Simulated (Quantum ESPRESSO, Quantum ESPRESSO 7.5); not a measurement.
## 2H-MoSe2, 1 layer, stepped through biaxial strain

What law, if any, do the results for 2H-MoSe2, 1 layer follow against biaxial strain?

Program: Quantum ESPRESSO 7.5. Level of theory: plane-wave DFT, PBE, GBRV ultrasoft pseudopotentials. Results are calculated unless marked as measured.

## (1) The structure

The cell holds 3 atoms: 2 Se and 1 Mo. Its edges and angles: a = 3.320 Å, b = 3.320 Å, c = 18.531 Å, α = 90.0°, β = 90.0°, γ = 120.0°. It derives from MoSe2. Vacuum lies along c.

Set-up: Cell and atoms are first relaxed; each strained cell is then held and the atoms relax in it. A periodic run with 15 Å of vacuum in the starting cell gives the vacuum levels, and bands follow along a path. The bands are repeated with spin-orbit coupling and fully relativistic files.

Members -2, -1, 0, 1 and 2 took the same steps and show in the table alone.

## (2) Variable-cell relaxation of the reference

What the set-up leaves free in this member is relaxed.

Contents of ref.relax.in:

```
&control
  prefix = 'ref.relax'
  outdir = './out'
  pseudo_dir = './pseudo'
  nstep = 80
  forc_conv_thr = 0.0004
  calculation = 'vc-relax'
  etot_conv_thr = 1e-06
/
&system
  ibrav = 0
  nat = 3
  ntyp = 2
  ecutwfc = 50
  ecutrho = 250
  occupations = 'smearing'
  smearing = 'fd'
  degauss = 0.004
/
&electrons
  conv_thr = 1e-09
  mixing_beta = 0.4
  electron_maxstep = 120
  mixing_mode = 'plain'
/
&ions
/
&cell
  cell_dofree = '2Dxy'
  press_conv_thr = 0.3
/
ATOMIC_SPECIES
  Se  78.9710  se_pbe_v1.uspp.F.UPF
  Mo  95.9500  mo_pbe_v1.uspp.F.UPF
CELL_PARAMETERS angstrom
  3.32000000000000 0.00000000000000 0.00000000000000
  -1.66000000000000 2.87520434056434 0.00000000000000
  0.00000000000000 0.00000000000000 18.53106367355032
ATOMIC_POSITIONS crystal
  Se  0.333333333300 0.666666666700 0.404725823197
  Mo  0.000000000000 0.000000000000 0.500000000000
  Se  0.333333333300 0.666666666700 0.595274176803
K_POINTS automatic
  12 12 1 0 0 0
```

Started as:

```bash
OMP_NUM_THREADS=1 mpirun -n 4 pw.x -nk 4 -in ref.relax.in > ref.relax.out
```

Log:

```text
Program PWSCF v.7.5 starts
[citation notice left out]

     Parallel version (MPI & OpenMP), running on       4 processor cores
     Number of MPI processes:                 4
     Threads/MPI process:                     1

     MPI processes distributed on     1 nodes
[...]
Current dimensions of program PWSCF are:
     Max number of different atomic species (ntypx) = 10
     Max number of k-points (npk) =  40000
     Max angular momentum in pseudopotentials (lmaxx) =  4
     Message from routine setup:
     using ibrav=0 with symmetry is DISCOURAGED, use correct ibrav instead

     K-points division:     npool     =       4
     Subspace diagonalization in iterative solution of the eigenvalue problem:
     a serial algorithm will be used

     G-vector sticks info
     --------------------
     sticks:   dense  smooth     PW     G-vecs:    dense   smooth      PW
     Sum         673     547    163                79713    57055    9369

     Using Slab Decomposition

     bravais-lattice index     =            0
     lattice parameter (alat)  =       6.2739  a.u.
     unit-cell volume          =    1193.7235 (a.u.)^3
     number of atoms/cell      =            3
     number of atomic types    =            2
     number of electrons       =        26.00
     number of Kohn-Sham states=           17
     kinetic-energy cutoff     =      50.0000  Ry
     charge density cutoff     =     250.0000  Ry
     scf convergence threshold =      1.0E-09
     mixing beta               =       0.4000
     number of iterations used =            8  plain     mixing
     energy convergence thresh.=      1.0E-06
     force convergence thresh. =      4.0E-04
     press convergence thresh. =      3.0E-01
     Exchange-correlation= SLA  PW   PBE  PBE
                           (   1   4   3   4   0   0   0)
     nstep                     =           80

     celldm(1)=   6.273891  celldm(2)=   0.000000  celldm(3)=   0.000000
     celldm(4)=   0.000000  celldm(5)=   0.000000  celldm(6)=   0.000000

     crystal axes: (cart. coord. in units of alat)
               a(1) = (   1.000000   0.000000   0.000000 )
               a(2) = (  -0.500000   0.866025   0.000000 )
               a(3) = (   0.000000   0.000000   5.581646 )

     reciprocal axes: (cart. coord. in units 2 pi/alat)
               b(1) = (  1.000000  0.577350 -0.000000 )
               b(2) = (  0.000000  1.154701  0.000000 )
               b(3) = (  0.000000 -0.000000  0.179159 )

     PseudoPot. # 1 for Se read from file:
     ./pseudo/se_pbe_v1.uspp.F.UPF
     Pseudo is Ultrasoft + core correction, Zval =  6.0
     Generated by new atomic code, or converted to UPF format
     Using radial grid of  877 points,  6 beta functions with:
                l(1) =   0
                l(2) =   0
                l(3) =   1
                l(4) =   1
                l(5) =   2
                l(6) =   2
     Q(r) pseudized with  8 coefficients,  rinner =    1.300   1.300   1.300
                                                       1.300   1.300

     PseudoPot. # 2 for Mo read from file:
     ./pseudo/mo_pbe_v1.uspp.F.UPF
     Pseudo is Ultrasoft + core correction, Zval = 14.0
     Generated by new atomic code, or converted to UPF format
     Using radial grid of  889 points,  6 beta functions with:
                l(1) =   0
                l(2) =   0
                l(3) =   1
                l(4) =   1
                l(5) =   2
                l(6) =   2
     Q(r) pseudized with  6 coefficients,  rinner =    1.000   1.000   1.000
                                                       1.000   1.000

     atomic species   valence    mass     pseudopotential
     Se                6.00    78.97100     Se( 1.00)
     Mo               14.00    95.95000     Mo( 1.00)

     12 Sym. Ops. (no inversion) found

   Cartesian axes

     site n.     atom                  positions (alat units)
         1        Se     tau(   1) = (  -0.0000000   0.5773503   2.2590361  )
         2        Mo     tau(   2) = (   0.0000000   0.0000000   2.7908228  )
         3        Se     tau(   3) = (  -0.0000000   0.5773503   3.3226095  )

     number of k points=    19  Fermi-Dirac smearing, width (Ry)=  0.0040
                       cart. coord. in units 2pi/alat
        k(    1) = (   0.0000000   0.0000000   0.0000000), wk =   0.0138889
        k(    2) = (   0.0000000   0.0962250   0.0000000), wk =   0.0833333
        k(    3) = (   0.0000000   0.1924501   0.0000000), wk =   0.0833333
        k(    4) = (   0.0000000   0.2886751   0.0000000), wk =   0.0833333
        k(    5) = (   0.0000000   0.3849002   0.0000000), wk =   0.0833333
        k(    6) = (   0.0000000   0.4811252   0.0000000), wk =   0.0833333
        k(    7) = (   0.0000000  -0.5773503   0.0000000), wk =   0.0416667
        k(    8) = (   0.0833333   0.1443376   0.0000000), wk =   0.0833333
        k(    9) = (   0.0833333   0.2405626   0.0000000), wk =   0.1666667
        k(   10) = (   0.0833333   0.3367877   0.0000000), wk =   0.1666667
[...]
k(   19) = (   0.3333333   0.5773503   0.0000000), wk =   0.0277778

     Dense  grid:    79713 G-vectors     FFT dimensions: (  32,  32, 180)

     Smooth grid:    57055 G-vectors     FFT dimensions: (  30,  30, 160)

     Estimated max dynamical RAM per process >     131.68 MB

     Estimated total dynamical RAM >     468.34 MB

     Initial potential from superposition of free atoms

     starting charge      25.9988, renormalised to      26.0000

     negative rho (up, down):  2.161E-03 0.000E+00
     Starting wfcs are   21 randomized atomic wfcs

     total cpu time spent up to now is        1.4 secs

     per-process dynamical memory:    64.9 Mb

     Self-consistent Calculation

     iteration #  1     ecut=    50.00 Ry     beta= 0.40
     Davidson diagonalization with overlap
     ethr =  1.00E-02,  avg # of iterations =  2.0

     Threshold (ethr) on eigenvalues was too large:
     Diagonalizing with lowered threshold

     Davidson diagonalization with overlap
     ethr =  7.50E-04,  avg # of iterations =  1.1

     negative rho (up, down):  2.243E-03 0.000E+00

     total cpu time spent up to now is        3.6 secs

     total energy              =    -226.60569065 Ry
     estimated scf accuracy    <       0.21110964 Ry

     iteration #  2     ecut=    50.00 Ry     beta= 0.40
[...]
negative rho (up, down):  2.174E-03 0.000E+00

[...]
total energy              =    -226.60759146 Ry
     estimated scf accuracy    <       0.70126758 Ry

[...]
Se               0.3333333333        0.6666666667        0.4079111218
Mo               0.0000000000        0.0000000000        0.5000000000
Se               0.3333333333        0.6666666667        0.5920888782

[...]
NEW-OLD atomic charge density approx. for the potential
     New effective cutoffs (rho, wfc):  251.83   50.46

     negative rho (up, down):  2.203E-03 0.000E+00

     total cpu time spent up to now is       33.5 secs

     per-process dynamical memory:    68.7 Mb

     Self-consistent Calculation

     iteration #  1     ecut=    50.00 Ry     beta= 0.40
     Davidson diagonalization with overlap
     ethr =  1.00E-06,  avg # of iterations =  7.8

     negative rho (up, down):  2.194E-03 0.000E+00

     total cpu time spent up to now is       35.8 secs

     total energy              =    -226.69390535 Ry
     estimated scf accuracy    <       0.00061624 Ry

[...]
iteration #  8     ecut=    50.00 Ry     beta= 0.40
[...]
negative rho (up, down):  2.181E-03 0.000E+00

[...]
End of self-consistent calculation

[...]
the Fermi energy is     0.8202 ev

!    total energy              =    -226.69414767 Ry
     estimated scf accuracy    <          2.1E-10 Ry
     smearing contrib. (-TS)   =      -0.00000001 Ry
     internal energy E=F+TS    =    -226.69414766 Ry

     The total energy is F=E-TS. E is the sum of the following terms:
     one-electron contribution =    -891.44632272 Ry
     hartree contribution      =     447.29755813 Ry
     xc contribution           =     -78.76028429 Ry
     ewald contribution        =     296.21490122 Ry

     convergence has been achieved in   8 iterations

     negative rho (up, down):  2.181E-03 0.000E+00

     Forces acting on atoms (cartesian axes, Ry/au):

     atom    1 type  1   force =    -0.00000000   -0.00000000    0.01955839
     atom    2 type  2   force =     0.00000000    0.00000000    0.00000000
     atom    3 type  1   force =    -0.00000000   -0.00000000   -0.01955839

     Total force =     0.027660     Total SCF correction =     0.000022

     Computing stress (Cartesian axis) and pressure

     negative rho (up, down):  2.181E-03 0.000E+00
          total   stress  (Ry/bohr**3)                   (kbar)     P=       -6.74
  -0.00001509  -0.00000000   0.00000000           -2.22       -0.00        0.00
   0.00000000  -0.00001509   0.00000000            0.00       -2.22        0.00
   0.00000000   0.00000000  -0.00010720            0.00        0.00      -15.77

     Energy error            =      3.6E-03 Ry
     Gradient error          =      2.0E-02 Ry/Bohr
     Cell gradient error     =      2.2E+00 kbar

     number of scf cycles    =   3
     number of bfgs steps    =   2

     enthalpy           old  =    -226.6905730859 Ry
     enthalpy           new  =    -226.6941476706 Ry

     CASE: enthalpy          _new < enthalpy          _old

     new trust radius        =       0.0602055013 bohr
     new conv_thr            =       0.0000000005 Ry

     new unit-cell volume =   1178.75605 a.u.^3 (   174.67363 Ang^3 )
     density =      2.41363 g/cm^3

CELL_PARAMETERS (angstrom)
   3.299120492   0.000000000   0.000000000
  -1.649560246   2.857122156   0.000000000
   0.000000000   0.000000000  18.531063674

ATOMIC_POSITIONS (crystal)
Se               0.3333333333        0.6666666667        0.4096303636
Mo               0.0000000000        0.0000000000        0.5000000000
Se               0.3333333333        0.6666666667        0.5903696364

[...]
NEW-OLD atomic charge density approx. for the potential
     New effective cutoffs (rho, wfc):  252.58   50.63

     negative rho (up, down):  2.187E-03 0.000E+00

     total cpu time spent up to now is       47.7 secs

     per-process dynamical memory:    68.7 Mb

[...]
!    total energy              =    -226.69527692 Ry
[...]
Total force =     0.000944     Total SCF correction =     0.000013
[...]
number of bfgs steps    =   3
[...]
new trust radius        =       0.0052346366 bohr
[...]
!    total energy              =    -226.69532523 Ry
[...]
Total force =     0.001148     Total SCF correction =     0.000000
[...]
number of bfgs steps    =   4
[...]
new trust radius        =       0.0057581003 bohr
[...]
!    total energy              =    -226.69536791 Ry
[...]
Total force =     0.001833     Total SCF correction =     0.000007
[...]
number of bfgs steps    =   5
[...]
new trust radius        =       0.0086371504 bohr
[...]
!    total energy              =    -226.69542027 Ry
[...]
Total force =     0.001926     Total SCF correction =     0.000008
[...]
number of bfgs steps    =   6
[...]
new trust radius        =       0.0129557256 bohr
[...]
!    total energy              =    -226.69546767 Ry
[...]
Total force =     0.001249     Total SCF correction =     0.000005
[...]
number of bfgs steps    =   7
[...]
new trust radius        =       0.0074547313 bohr
[...]
!    total energy              =    -226.69547628 Ry
[...]
Total force =     0.000334     Total SCF correction =     0.000005
[...]
number of bfgs steps    =   8
[...]
new trust radius        =       0.0004488558 bohr
[...]
!    total energy              =    -226.69547643 Ry
[...]
Total force =     0.000117     Total SCF correction =     0.000000
[...]
Self-consistent Calculation

     iteration #  1     ecut=    50.00 Ry     beta= 0.40
     Davidson diagonalization with overlap
     ethr =  1.00E-06,  avg # of iterations = 12.6

     negative rho (up, down):  2.309E-03 0.000E+00

     total cpu time spent up to now is      143.2 secs

     total energy              =    -226.62021325 Ry
     estimated scf accuracy    <       0.20994560 Ry

[...]
iteration # 13     ecut=    50.00 Ry     beta= 0.40
[...]
negative rho (up, down):  2.281E-03 0.000E+00

[...]
End of self-consistent calculation

          k = 0.0000 0.0000 0.0000 (  7057 PWs)   bands (ev):

   -60.8550 -34.9921 -34.8304 -34.8304 -14.1601 -13.1633  -5.3640  -2.1217
    -2.1217  -1.8182  -1.1475  -1.1475  -0.2488   2.8377   2.8377   3.0741
     3.0741

          k =-0.0000 0.0963 0.0000 (  7059 PWs)   bands (ev):

   -60.8536 -34.9887 -34.8467 -34.8341 -14.0679 -13.1126  -5.2495  -2.3649
    -2.1168  -2.0285  -1.3008  -0.9953  -0.2793   2.5689   2.6600   2.9322
     2.9805

          k =-0.0000 0.1925 0.0000 (  7088 PWs)   bands (ev):

   -60.8497 -34.9795 -34.8912 -34.8444 -13.8041 -12.9681  -4.9438  -2.9652
    -2.6631  -1.7678  -1.6657  -1.0104  -0.4406   2.0635   2.3062   2.5962
     3.3017

          k =-0.0000 0.2888 0.0000 (  7102 PWs)   bands (ev):

   -60.8443 -34.9669 -34.9514 -34.8583 -13.4097 -12.7536  -4.6299  -3.6265
    -3.3109  -2.0794  -1.3989  -1.3278  -0.7713   1.8307   2.2373   2.5171
     3.6232

          k =-0.0000 0.3851 0.0000 (  7112 PWs)   bands (ev):

   -60.8390 -35.0109 -34.9543 -34.8722 -12.9620 -12.5144  -4.8643  -3.9837
    -3.8163  -2.4307  -1.6404  -1.0239  -0.9711   1.9372   1.9871   2.9788
     3.8491

          k =-0.0000 0.4814 0.0000 (  7120 PWs)   bands (ev):

   -60.8350 -35.0541 -34.9450 -34.8824 -12.5855 -12.3192  -5.3777  -4.5039
    -3.7804  -2.6600  -1.8148  -0.8319  -0.7593   1.8881   2.1638   3.3748
     3.9691

[...]
-60.8317 -3
[key lines of the parts left out:]
total energy              =    -226.69547386 Ry
the Fermi energy is     0.7321 ev
convergence has been achieved in   6 iterations
```

Elapsed: 2.7 min, on 4 MPI ranks of Arm Neoverse V1, shared host; peak memory 0.61 GiB.

Relaxation path:

```tsv
step	energy less that of the first step (eV)	largest force (eV/Å)	volume (Å³)
1	0.0000	1.3657	176.89
2	-0.0721	0.9730	176.03
3	-0.1207	0.5029	175.23
4	-0.1361	0.0172	174.67
5	-0.1368	0.0209	174.94
6	-0.1373	0.0333	175.23
7	-0.1381	0.0350	175.67
8	-0.1387	0.0227	176.34
9	-0.1388	0.0061	176.72
10	-0.1388	0.0021	176.71
11	-0.1388	0.0021	176.71
```

```tsv
cell as run	before	after	change
a (Å)	3.320	3.318	-0.1 %
b (Å)	3.320	3.318	-0.1 %
```

The atoms that moved most (Å, along periodic axes as changes of fractional coordinates times the final cell, across vacuum about the mean position):

```tsv
atom	dx	dy	dz	length
Se1	0.000	0.000	0.096	0.096
Se3	0.000	0.000	-0.096	0.096
```

The relaxed structure:

```
CELL_PARAMETERS angstrom
3.31834 0.00000 0.00000
-1.65917 2.87376 0.00000
0.00000 0.00000 18.53106
ATOMIC_POSITIONS crystal
Se 0.33333 0.66667 0.40993
Mo 0.00000 0.00000 0.50000
Se 0.33333 0.66667 0.59007
```

 The last row is no step: it is a fresh SCF in the final cell with a new plane-wave basis, +0 meV from the row before.

This step gave:

```
free energy  : -3084.3490 eV
Fermi energy : 0.7321 eV
```

[end of part 1 of 7]

[Logs are printed without paths, hosts, clocks, repeated set-up lines and the standing remarks that a program may print on its own settings, such as how far it seeks lower states.]

[Hosts, paths, dates, database ids (printed as entryN), source tags and the programs' standing remarks are cut or masked in the printed files.]

[Maps of the electrostatic potential energy from the unnamed code leave out the sawtooth potential of an applied field or a dipole correction, so their vacuum need not be flat; planar profiles and work functions include it.]
